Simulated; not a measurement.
# Ir wire along [111], 6 atoms a period: bands by functional and under strain, part 2 of 4

What gap, if any, does the Ir wire along [111], 6 atoms a period have, and how does it change with the functional and under strain?

DFT PBE, plane waves, PAW; relaxation of a wire's period (the session's first sound run).

So far, absolute moment (μB): step 2 (the relaxed wire) 1.35.

### 3. The perfect wire

This step: DFT PBE, plane waves, PAW; channels and complex bands of a perfect wire.

At the relaxed period the Bloch states of the perfect wire are found at each energy: those that move forward count the open channels, and those that decay describe how a disturbance dies away inside the wire itself. An energy step of 0.035 eV is under the 0.039 eV that the program asks for its thermal average at 300 K.

Contents of input.yaml:

```yaml
crystal:
  lattice:
    - [9.537, 0.0, 0.0]
    - [0.0, 9.96, 0.0]
    - [0.0, 0.0, 5.8301074613]
  atoms:
    - { symbol: Ir, position: [0.419756083, 0.5, 0.0], spin: 0.11 }
    - { symbol: Ir, position: [0.54778516, 0.41398949, 0.351994319], spin: 0.15 }
    - { symbol: Ir, position: [0.547809076, 0.668114099, 0.257503268], spin: 0.19 }
    - { symbol: Ir, position: [0.54778516, 0.58601051, 0.648005681], spin: 0.15 }
    - { symbol: Ir, position: [0.547809076, 0.331885901, 0.742496732], spin: 0.19 }
    - { symbol: Ir, position: [0.675834619, 0.5, 0.0], spin: 0.11 }
magnetization:
  spin_polarized: true
kpoints:
  mp_grid: { grid: [1, 1, 14] }
  band_path: { path: ["Γ", Z], npoints: 50 }
scf:
  occupations: { method: fermi_dirac, width: 0.05 }
hamiltonian:
  xc: pbe
output:
  transmission:
    e_range: [-2, 2]
    de: 0.035
    kmesh: [1, 1]
    reduced_basis: true
    leads: [[0, 0]]
  dos: { e_range: [-5, 4] }
  write_potential: true
  write_density: true
  volumetric_format: npy
  elf: true
```

Command:

```console
> dft run input.yaml --threads 8 --pin off --max-ram 16384MiB --backend cpu --events-out ev --progress --plain --runs-dir out
```

Numbers of over 12 decimals in the logs are rounded to 6 here.

Output:

```text
Warning: at least one further symmetry operation maps every atom of the structure, as the run holds it, onto an atom to within 2.51e-5 (fractional), and is not used: no operation is sought that the atoms, as the run holds them, miss by more than 2.00e-5, twice crystal.symmetry.tolerance (1.0e-5). The run uses 2 unitary operations. The run imposes no operation that its atoms and lattice do not hold. Figures that only  [...]
[...]
Crystal: 6 atoms, lattice volume = 553.793 Å³
Basis set: ecut = 420 eV, 10821 PW (Γ)
Bands: 62, of which v1, the nominal top of the filled ones, is band 51 counted from 1 (50 counted from 0)
Symmetry: 2 space group operations
[...]
k-points: 8 of 14
[...]
Starting moments: Σ|m| = 0.9 μB on 6 of 6 sites
[...]
SCF iter   1: F=—  HF=-71595.337784 eV  |F-HF|=—  |Δ(HF+E_count)|=         —  Δρ=1.48e-2 (↑1.43e-2 ↓1.48e-2)  dr2=9.87e0  dr2_m=1.21e-2  M=0.510 μB ∫|m|=0.513 μB  β_m=0.30  ethr=3.10e-3  ⟨swp⟩=9.1  Hψ=4307  notcnv=0  defer=2
[...]
SCF iter  17: F=-71596.361280 eV  HF=-71596.361280 eV  |F-HF|=1.02e-10  |Δ(HF+E_count)|=   2.05e-9  Δρ=2.26e-7 (↑2.01e-7 ↓2.26e-7)  dr2=2.44e-10  dr2_m=1.88e-10  M=1.293 μB ∫|m|=1.341 μB  ethr=1.86e-12  ⟨swp⟩=6.0  Hψ=3298  notcnv=0
SCF 1 converged in 17 iterations: F = -71596.361280 eV  dr2 = 2.44e-10
[...]
transmission: 16 of 96 steps passed
transmission: 24 of 96 steps passed
[...]
transmission: 96 of 96 steps passed
WARN: The output density's exchange-correlation potential varies sharply where the density is thin. Do not read a vacuum level from v_tot or v_xc, or from such a field of the output density. On a cell that repeats whose density bears no net charge and no dipole along the vacuum's axis use v_es (v_loc + v_h of the components); under efield.dipole_correction with no amplitude use v_es + v_field, which holds any externa [...]
NSCF: frozen V_eff on 51 k-points
SCF converged after 17 iterations
Magnetization: 1.2933 μB (51.6466 up, 50.3534 down)
Absolute magnetization: 1.3417 μB (∫|ρ↑−ρ↓|, with the PAW one-centre terms)
[...]
Per-site moments (μB) at R_I (Å): [(0.113486, 1.007416), (0.145473, 0.997871), (0.189574, 0.997871), (0.145473, 0.997871), (0.189574, 0.997871), (0.113525, 1.007416)]
Free energy (F): -71596.361280 eV
[...]
Internal energy: -71596.268494 eV  (E = F + TS)
E sigma→0 (E₀):  -71596.314887 eV
Entropy (-TS):   -0.092787 eV (-15.464 meV/atom)
Fermi energy:    -0.096967 eV
[...]
--- Band table (eV; the first three rows and the last of 16) ---
  k-point 0 ↑: bands = [... 47 lower, -0.7519, -0.5950, -0.5797, -0.3089, -0.1947, -0.1813, 0.0208, 0.1865, ... 7 higher]
  k-point 1 ↑: bands = [... 47 lower, -0.6990, -0.5985, -0.5925, -0.2741, -0.1975, -0.1520, 0.0595, 0.2134, ... 7 higher]
  k-point 2 ↑: bands = [... 47 lower, -0.6399, -0.6106, -0.5774, -0.2267, -0.1898, -0.0387, 0.1105, 0.3403, ... 7 higher]
  k-point 7 ↓: bands = [... 47 lower, -0.6073, -0.3026, -0.2950, -0.1482, 0.2295, 0.3467, 0.6169, 0.6665, ... 7 higher]
--- Transmission ---
  basis      : 823 plane waves across, 8 finite elements along
  points     : 1, standing for a mesh of 1 x 1
  filling    : by the input's occupations and mesh, since the crystals that have channels conduct as metals do. If one of these is a semiconductor, that mesh has misplaced its level
  energies   : 115 from -2.000000 to 1.990000 eV about the Fermi level, 0.035000 eV apart; the leads are filled to 0.000000 eV, and channels, transmission and decay are at -0.005000 eV
  crystal 0  : Ir6, at the sites [0, 0], period 5.8301 Å: whole cells are its period
    offset         : up to 0.0000 Å between an atom of the period and one for which it stands
    filled         : 0.1 meV under the level at which it is neutral
    channels       : 2.000000e0 up, 2.000000e0 down
    conductance    : 1.5265e14 S/m² at 300 K; may be off by some 0.1 % by where its bands' edges are placed, 0.0 % from the distance to neutral
```

Wall time 64 s (8 threads of AMD EPYC 9R45, shared host); peak memory 2.9 GiB.

This step gave:

```yaml
energy_at_zero_smearing: -71596.3149 eV
total_moment: 1.293 μB
absolute_moment: 1.342 μB
channels_at_the_energy_nearest_the_fermi_level_spin_up: 2
channels_at_the_energy_nearest_the_fermi_level_spin_down: 2
conductance_of_the_lead_as_this_run_defines_it: 1.871 G₀
band_gap: 0 eV
```

Table of open channels of the lead by energy, zero at the Fermi level:

```csv
energy (eV),spin up,spin down
-2.000,3,0
-1.790,4,3
-1.615,3,4
-1.405,3,3
-1.195,1,2
-0.985,2,2
-0.810,3,3
-0.600,2,3
-0.390,2,3
-0.215,0,2
-0.005,2,2
0.205,2,2
0.415,2,3
0.590,3,2
0.800,0,3
1.010,2,0
1.185,3,4
1.395,4,3
1.605,2,4
1.815,2,2
```

Spin up; the slowest values at each energy, most degenerate partners merged, listed up to 1.5 1/Å. Im kz of the slowest decaying states against energy, zero at the Fermi level:

| energy (eV) | decay 1 (Å⁻¹) | decay 2 (Å⁻¹) | decay 3 (Å⁻¹) | decay 4 (Å⁻¹) |
| --- | --- | --- | --- | --- |
| -2.000 | 0.0173 | 0.217 | 0.324 | 0.346 |
| -1.790 | 0.179 | 0.281 | 0.374 | 0.509 |
| -1.615 | 0.0110 | 0.0520 | 0.230 | 0.415 |
| -1.405 | 0.128 | 0.128 | 0.189 | 0.415 |
| -1.195 | 0.0357 | 0.0363 | 0.112 | 0.151 |
| -0.985 | 0.0451 | 0.108 | 0.188 | 0.194 |
| -0.810 | 0.0307 | 0.113 | 0.207 | 0.324 |
| -0.600 | 0.0565 | 0.0789 | 0.194 | 0.239 |
| -0.390 | 0.113 | 0.136 | 0.164 | 0.255 |
| -0.215 | 0.0198 | 0.0569 | 0.156 | 0.196 |
| -0.005 | 0.0836 | 0.104 | 0.220 | 0.279 |
| 0.205 | 0.0852 | 0.163 | 0.226 | 0.275 |
| 0.415 | 0.152 | 0.176 | 0.209 | 0.284 |
| 0.590 | 0.0415 | 0.205 | 0.223 | 0.364 |
| 0.800 | 0.0155 | 0.0703 | 0.258 | 0.333 |
| 1.010 | 0.0301 | 0.333 | 0.392 | 0.394 |
| 1.185 | 0.0197 | 0.375 | 0.403 | 0.433 |
| 1.395 | 0.405 | 0.419 | 0.474 | 0.488 |
| 1.605 | 0.0364 | 0.0914 | 0.397 | 0.456 |
| 1.815 | 0.121 | 0.161 | 0.383 | 0.444 |

Spin down; the slowest values at each energy, most degenerate partners merged, listed up to 1.5 1/Å. Im kz of the slowest decaying states against energy, zero at the Fermi level:

```
energy (eV)  decay 1 (Å⁻¹)  decay 2 (Å⁻¹)  decay 3 (Å⁻¹)  decay 4 (Å⁻¹)
     -2.000         0.0252          0.101          0.223          0.319
     -1.790         0.0236          0.206          0.310          0.345
     -1.615          0.159          0.269          0.361          0.500
     -1.405         0.0673         0.0873         0.0888          0.208
     -1.195         0.0619          0.137          0.143          0.159
     -0.985         0.0165         0.0265          0.154          0.175
     -0.810          0.115          0.187          0.194          0.197
     -0.600         0.0477         0.0781          0.126          0.217
     -0.390         0.0601         0.0898          0.216          0.243
     -0.215          0.125          0.172          0.247          0.280
     -0.005          0.171          0.264          0.291          0.302
      0.205          0.108          0.129          0.281          0.358
      0.415          0.175          0.253          0.331          0.365
      0.590          0.129          0.164          0.174          0.350
      0.800          0.104          0.275          0.277          0.374
      1.010         0.0241         0.0413          0.284          0.358
      1.185          0.337          0.404          0.407          0.477
      1.395         0.0125          0.384          0.419          0.449
      1.605          0.419          0.424          0.479          0.487
      1.815         0.0573          0.128          0.409          0.459
```

Spin density in the cb plane at fractional x = 0.548, with atoms of Ir within 0.2 Å of it.

Ten even steps from '0' (-0.65 × 1e-2 e/Å³) to '9' (9.88 × 1e-2 e/Å³), each cell a mean:
```
0000000000000000
0000000000000000
0000000000000000
0011111000000000
0123321000000000
1137731011110000
0136710012221100
0123641014642100
0001961013642100
0003841024543000
0000100014751000
0000012003631000
0000387200000000
0001355310133100
0001344200398000
0001366200365110
0001234200136311
0001111100159521
0000011101245421
0000000001122110
0000000000011100
0000000000000000
0000000000000000
0000000000000000
```
Columns run along c (5.8 Å), rows up along b (10.0 Å). Atoms in or near the plane, at fractional coordinates: Ir at (0.35, 0.41), Ir at (0.26, 0.67), Ir at (0.65, 0.59), Ir at (0.74, 0.33).

ELF in the cb plane at fractional x = 0.548, with atoms of Ir within 0.2 Å of it. It is the smooth field of the valence electrons, not physical close to the nuclei.

Values, 24 rows by 16 columns, each cell a mean:
```
0.00 0.00 0.00 0.00 0.00 0.00 0.00 0.00 0.00 0.00 0.00 0.00 0.00 0.00 0.00 0.00
0.01 0.02 0.03 0.03 0.03 0.03 0.02 0.02 0.02 0.01 0.01 0.00 0.00 0.00 0.00 0.01
0.04 0.06 0.07 0.07 0.07 0.07 0.07 0.07 0.07 0.06 0.04 0.02 0.01 0.01 0.01 0.03
0.08 0.11 0.12 0.13 0.13 0.13 0.13 0.14 0.17 0.16 0.12 0.07 0.04 0.03 0.03 0.06
0.13 0.15 0.17 0.19 0.20 0.20 0.20 0.24 0.32 0.30 0.20 0.12 0.07 0.05 0.06 0.09
0.15 0.18 0.24 0.35 0.41 0.36 0.28 0.34 0.46 0.39 0.24 0.15 0.10 0.09 0.09 0.12
0.15 0.21 0.44 0.61 0.65 0.62 0.43 0.41 0.49 0.35 0.23 0.16 0.12 0.11 0.13 0.14
0.15 0.25 0.58 0.61 0.47 0.62 0.51 0.43 0.40 0.34 0.37 0.30 0.18 0.14 0.16 0.16
0.20 0.24 0.52 0.65 0.60 0.61 0.45 0.39 0.38 0.58 0.63 0.62 0.41 0.20 0.21 0.22
0.26 0.27 0.32 0.46 0.52 0.42 0.33 0.32 0.47 0.65 0.46 0.61 0.57 0.28 0.27 0.27
0.31 0.29 0.27 0.28 0.33 0.34 0.33 0.30 0.41 0.62 0.60 0.65 0.49 0.27 0.31 0.30
0.40 0.31 0.27 0.25 0.28 0.33 0.31 0.35 0.38 0.40 0.48 0.44 0.27 0.25 0.30 0.36
0.36 0.32 0.29 0.27 0.49 0.63 0.58 0.45 0.34 0.32 0.31 0.33 0.29 0.27 0.27 0.32
0.28 0.29 0.28 0.39 0.65 0.53 0.55 0.62 0.32 0.32 0.32 0.36 0.36 0.29 0.28 0.28
0.24 0.25 0.23 0.36 0.63 0.59 0.61 0.59 0.35 0.37 0.44 0.60 0.63 0.54 0.31 0.24
0.18 0.19 0.17 0.19 0.39 0.54 0.52 0.39 0.40 0.42 0.58 0.56 0.52 0.66 0.42 0.18
0.14 0.15 0.13 0.12 0.16 0.23 0.28 0.37 0.48 0.41 0.59 0.62 0.58 0.64 0.39 0.17
0.14 0.12 0.11 0.10 0.13 0.19 0.30 0.46 0.46 0.34 0.42 0.57 0.56 0.43 0.25 0.17
0.12 0.09 0.07 0.08 0.11 0.17 0.29 0.40 0.36 0.26 0.24 0.27 0.27 0.22 0.18 0.15
0.09 0.06 0.04 0.04 0.07 0.12 0.20 0.25 0.22 0.18 0.16 0.16 0.16 0.16 0.14 0.12
0.05 0.03 0.02 0.02 0.03 0.06 0.09 0.12 0.11 0.10 0.10 0.10 0.10 0.10 0.09 0.08
0.02 0.01 0.01 0.01 0.01 0.02 0.03 0.04 0.04 0.04 0.05 0.05 0.05 0.05 0.05 0.03
0.00 0.00 0.00 0.00 0.00 0.00 0.00 0.00 0.01 0.01 0.01 0.01 0.02 0.01 0.01 0.01
0.00 0.00 0.00 0.00 0.00 0.00 0.00 0.00 0.00 0.00 0.00 0.00 0.00 0.00 0.00 0.00
```
Columns run along c (5.8 Å), rows up along b (10.0 Å). Atoms in or near the plane, at fractional coordinates: Ir at (0.35, 0.41), Ir at (0.26, 0.67), Ir at (0.65, 0.59), Ir at (0.74, 0.33).

Valence density in the cb plane at fractional x = 0.548, with atoms of Ir within 0.2 Å of it. It is the smooth field of the valence electrons, not physical close to the nuclei.

Values in e/Å³, 24 rows by 16 columns, each cell a mean:
```
0.0 0.0 0.0 0.0 0.0 0.0 0.0 0.0 0.0 0.0 0.0 0.0 0.0 0.0 0.0 0.0
0.0 0.0 0.0 0.0 0.0 0.0 0.0 0.0 0.0 0.0 0.0 0.0 0.0 0.0 0.0 0.0
0.0 0.0 0.0 0.0 0.0 0.0 0.0 0.0 0.0 0.0 0.0 0.0 0.0 0.0 0.0 0.0
0.0 0.0 0.0 0.0 0.0 0.0 0.0 0.0 0.0 0.0 0.0 0.0 0.0 0.0 0.0 0.0
0.0 0.0 0.1 0.2 0.2 0.1 0.1 0.1 0.0 0.0 0.0 0.0 0.0 0.0 0.0 0.0
0.1 0.1 0.4 1.0 1.3 0.9 0.4 0.2 0.1 0.1 0.1 0.0 0.0 0.0 0.0 0.0
0.1 0.4 1.7 4.5 5.8 4.0 1.3 0.4 0.2 0.2 0.2 0.2 0.1 0.1 0.0 0.1
0.2 0.6 3.4 7.7 8.8 6.9 2.5 0.7 0.6 0.9 1.3 0.9 0.4 0.2 0.1 0.1
0.2 0.6 2.7 6.5 7.8 5.6 2.0 0.8 1.4 3.9 5.9 4.7 1.7 0.4 0.2 0.2
0.3 0.5 1.0 2.3 2.9 1.9 0.9 0.7 2.3 7.0 8.8 7.8 3.5 0.7 0.3 0.3
0.5 0.5 0.5 0.6 0.7 0.6 0.5 0.6 1.8 5.5 7.8 6.5 2.6 0.7 0.5 0.5
0.7 0.6 0.4 0.5 0.7 1.0 1.0 0.8 0.9 1.8 2.6 2.1 0.9 0.5 0.5 0.7
0.6 0.5 0.5 0.8 2.7 5.0 4.7 2.2 0.8 0.6 0.6 0.6 0.5 0.4 0.5 0.6
0.4 0.4 0.5 1.5 5.6 8.7 8.4 4.6 1.1 0.6 0.7 1.1 1.2 0.8 0.5 0.4
0.2 0.2 0.3 1.2 4.8 7.9 7.6 4.0 1.0 0.9 2.2 4.7 5.3 3.0 0.9 0.3
0.1 0.1 0.2 0.4 1.5 3.1 2.9 1.4 0.7 1.2 4.4 8.2 8.7 5.9 1.6 0.3
0.1 0.1 0.1 0.1 0.3 0.4 0.5 0.4 0.4 0.9 3.7 7.3 7.8 4.9 1.3 0.2
0.1 0.0 0.0 0.0 0.1 0.1 0.1 0.1 0.2 0.4 1.3 2.8 3.1 1.6 0.5 0.1
0.0 0.0 0.0 0.0 0.0 0.0 0.0 0.1 0.1 0.1 0.3 0.4 0.5 0.3 0.1 0.1
0.0 0.0 0.0 0.0 0.0 0.0 0.0 0.0 0.0 0.0 0.1 0.1 0.1 0.1 0.0 0.0
0.0 0.0 0.0 0.0 0.0 0.0 0.0 0.0 0.0 0.0 0.0 0.0 0.0 0.0 0.0 0.0
0.0 0.0 0.0 0.0 0.0 0.0 0.0 0.0 0.0 0.0 0.0 0.0 0.0 0.0 0.0 0.0
0.0 0.0 0.0 0.0 0.0 0.0 0.0 0.0 0.0 0.0 0.0 0.0 0.0 0.0 0.0 0.0
0.0 0.0 0.0 0.0 0.0 0.0 0.0 0.0 0.0 0.0 0.0 0.0 0.0 0.0 0.0 0.0
```
Columns run along c (5.8 Å), rows up along b (10.0 Å). Atoms in or near the plane, at fractional coordinates: Ir at (0.35, 0.41), Ir at (0.26, 0.67), Ir at (0.65, 0.59), Ir at (0.74, 0.33).

By hand: the program gives 1.5265 × 10^14 S/m² over the cell's cross-section of 94.99 Å² = 9.499 × 10^-19 m², so one cell conducts 1.450 × 10^-4 S. Divided by G0 = 2e²/h = 7.748 × 10^-5 S this is 1.87 G0, a resistance of 6.90 kΩ.

At the computed energy nearest the Fermi level there are 2 spin-up and 2 spin-down channels, and the thermal average gives 1.87 G₀.

### 4. Another level of theory, level LDA, cutoff 420 eV

This step: DFT LDA, plane waves, PAW; bands of a perfect wire at the PBE geometry.

The atoms stay at the PBE geometry and the functional changes. At fixed atoms LDA and the gradient-corrected functionals usually give like bands; this run checks that. Against the first PBE run of this kind, the mesh along the wire has 11 points against 14.

input.yaml, the sections that differ from step 3:

```yaml
kpoints:
  mp_grid: { grid: [1, 1, 11] }
  band_path: { path: ["Γ", Z], npoints: 50 }
hamiltonian:
  xc: lda
# crystal, magnetization, scf: as in step 3
# output: removed
```

Output:

```text
[...]
Crystal: 6 atoms, lattice volume = 553.793 Å³
Basis set: ecut = 420 eV, 10821 PW (Γ)
Bands: 62, of which v1, the nominal top of the filled ones, is band 51 counted from 1 (50 counted from 0)
Symmetry: 2 space group operations
[...]
k-points: 6 of 11
[...]
Starting moments: Σ|m| = 0.9 μB on 6 of 6 sites
[...]
SCF iter   1: F=—  HF=-69960.927278 eV  |F-HF|=—  |Δ(HF+E_count)|=         —  Δρ=1.51e-2 (↑1.46e-2 ↓1.51e-2)  dr2=1.03e1  dr2_m=2.04e-2  M=0.311 μB ∫|m|=0.314 μB  β_m=0.30  ethr=3.10e-3  ⟨swp⟩=9.6  Hψ=3375  notcnv=0  defer=2
[...]
SCF iter  15: F=-69961.462490 eV  HF=-69961.462490 eV  |F-HF|=1.25e-9  |Δ(HF+E_count)|=   8.56e-9  Δρ=2.66e-7 (↑2.54e-7 ↓2.66e-7)  dr2=2.15e-9  dr2_m=6.24e-11  M=0.000 μB ∫|m|=0.000 μB  ethr=1.20e-11  ⟨swp⟩=7.0  Hψ=2239  notcnv=0
SCF 1 converged in 15 iterations: F = -69961.462490 eV  dr2 = 2.15e-9
[...]
WARN: the starting moments were not kept: the SCF closed with an absolute magnetisation of 2.9e-4 μB, where they sum to 0.9 μB in size (6 sites). That is at most 0.1 of that sum. Measured as dr2_m measures the in/out step, that magnetisation stands 5.4e-9 eV from none, at or under the dr2_threshold of 1.0e-7 eV: it is no larger than a step whose dr2_m would equal this threshold. The system may hold no moment; this SC [...]
[...]
SCF converged after 15 iterations
Magnetization: 0.0003 μB (51.0001 up, 50.9999 down)
Absolute magnetization: 0.0003 μB (∫|ρ↑−ρ↓|, with the PAW one-centre terms)
[...]
Per-site moments (μB) at R_I (Å): [(2.3499894770921764e-5, 1.007416), (3.3215198896588855e-5, 0.997871), (4.443023885434927e-5, 0.997871), (3.3215198896540134e-5, 0.997871), (4.4430238854331306e-5, 0.997871), (2.347446348337715e-5, 1.007416)]
Free energy (F): -69961.462490 eV
[...]
Internal energy: -69961.334618 eV  (E = F + TS)
E sigma→0 (E₀):  -69961.398554 eV
Entropy (-TS):   -0.127873 eV (-21.312 meV/atom)
Fermi energy:    -0.432798 eV
[...]
--- Band table (eV; the first three rows and the last of 12) ---
  k-point 0 ↑: bands = [... 47 lower, -1.0072, -0.8594, -0.8448, -0.5584, -0.4386, -0.4371, -0.2733, -0.1349, ... 7 higher]
  k-point 1 ↑: bands = [... 47 lower, -0.9346, -0.8740, -0.8514, -0.4933, -0.4379, -0.4016, -0.2472, -0.0657, ... 7 higher]
  k-point 2 ↑: bands = [... 47 lower, -0.9247, -0.8649, -0.7930, -0.4281, -0.4178, -0.2303, -0.2226, 0.1651, ... 7 higher]
  k-point 5 ↓: bands = [... 47 lower, -0.9608, -0.7045, -0.6793, -0.5298, -0.1939, -0.1618, 0.2111, 0.2260, ... 7 higher]
```

The job ended after 8.5 s (8 threads; peak memory 2.7 GiB).

This step gave:

* energy at zero smearing: -69961.3986 eV

Bands cross the Fermi level, as under PBE at the relaxed period, with no moment.

### 5. Another level of theory, level PBEsol, cutoff 420 eV

This step: DFT PBEsol, plane waves, PAW; bands of a perfect wire at the PBE geometry.

The atoms stay at the PBE geometry and the functional changes. At fixed atoms LDA and the gradient-corrected functionals usually give like bands; this run checks that. Against the first PBE run of this kind, the mesh along the wire has 11 points against 14.

input.yaml: that of step 4 with these lines changed.

```diff
@@ -20,2 +20,2 @@
 hamiltonian:
-  xc: lda
+  xc: pbesol
```

Output:

```text
[...]
Crystal: 6 atoms, lattice volume = 553.793 Å³
Basis set: ecut = 420 eV, 10821 PW (Γ)
Bands: 62, of which v1, the nominal top of the filled ones, is band 51 counted from 1 (50 counted from 0)
Symmetry: 2 space group operations
[...]
k-points: 6 of 11
[...]
Starting moments: Σ|m| = 0.9 μB on 6 of 6 sites
[...]
k-point 0 ↑: bands = [... 47 lower, -0.8309, -0.6802, -0.6795, -0.4055, -0.2781, -0.2736, -0.0795, 0.1001, ... 7 higher]
  k-point 1 ↑: bands = [... 47 lower, -0.7541, -0.7081, -0.6749, -0.3491, -0.2801, -0.2288, -0.0264, 0.1496, ... 7 higher]
  k-point 2 ↑: bands = [... 47 lower, -0.7455, -0.6819, -0.6255, -0.2885, -0.2580, -0.0532, 0.0237, 0.3659, ... 7 higher]
  k-point 5 ↓: bands = [... 47 lower, -0.6836, -0.4037, -0.4011, -0.2402, 0.1253, 0.2178, 0.5130, 0.5568, ... 7 higher]
[key lines of the parts left out:]
SCF converged after 18 iterations
Magnetization: 1.1698 μB (51.5849 up, 50.4151 down)
Free energy (F): -70776.381751 eV
Fermi energy:    -0.195271 eV
```

Run time: 9.2 s. Hardware: 8 threads; peak memory 2.7 GiB.

Bands cross the Fermi level, as under PBE at the relaxed period, with an absolute moment of 1.21 μB a cell.

### 6. Levels at the same atoms, level r2SCAN, cutoff 500 eV

This step: DFT r2SCAN, plane waves, PAW; bands of a perfect wire at the PBE geometry.

The atoms stay at the PBE geometry and the functional changes. r2SCAN also reads the kinetic-energy density; it often gives larger moments and wider gaps than PBE, at a higher cost. Against the first PBE run of this kind, the cutoff is 500 eV against 420 and the mesh along the wire has 11 points against 14.

input.yaml: that of step 5 with these lines changed.

```diff
@@ -20,2 +20,2 @@
 hamiltonian:
-  xc: pbesol
+  xc: r2scan
```

Output:

```text
[...]
Crystal: 6 atoms, lattice volume = 553.793 Å³
Basis set: ecut = 500 eV, 14079 PW (Γ), exchange–correlation on 288×300×180 points (64 copies of the dense FFT grid, shifted against one another)
Bands: 62, of which v1, the nominal top of the filled ones, is band 51 counted from 1 (50 counted from 0)
Symmetry: 2 space group operations
[...]
k-point 0 ↑: bands = [... 47 lower, -1.0153, -0.8141, -0.7879, -0.4548, -0.4223, -0.3709, -0.1303, 0.2360, ... 7 higher]
  k-point 1 ↑: bands = [... 47 lower, -0.9249, -0.8047, -0.7783, -0.5102, -0.4646, -0.2280, -0.0194, 0.2721, ... 7 higher]
  k-point 2 ↑: bands = [... 47 lower, -0.8389, -0.7760, -0.7698, -0.5368, -0.4418, -0.0185, 0.1825, 0.3542, ... 7 higher]
  k-point 5 ↓: bands = [... 47 lower, -0.6890, -0.4391, -0.3217, -0.1025, 0.3412, 0.6326, 0.6945, 0.8098, ... 7 higher]
[key lines of the parts left out:]
SCF converged after 18 iterations
Magnetization: 2.1068 μB (52.0534 up, 49.9466 down)
Free energy (F): -71675.818270 eV
Fermi energy:    -0.242365 eV
```

The job ended after 20 s (8 threads; peak memory 4.1 GiB).

Bands cross the Fermi level, as under PBE at the relaxed period, with an absolute moment of 2.54 μB a cell.

Between step 5 and this run (r2SCAN PBE and cutoff 500 eV) the value for the absolute moment moves from 1.21 μB to 2.54 μB (+111 %).

(Continued in part 3 of 4.)

[Logs are printed without paths, hosts, clocks, repeated set-up lines and the standing remarks that a program may print on its own settings, such as how far it seeks lower states.]

[Hosts, paths, dates, database ids (printed as entryN), source tags and the programs' standing remarks are cut or masked in the printed files.]
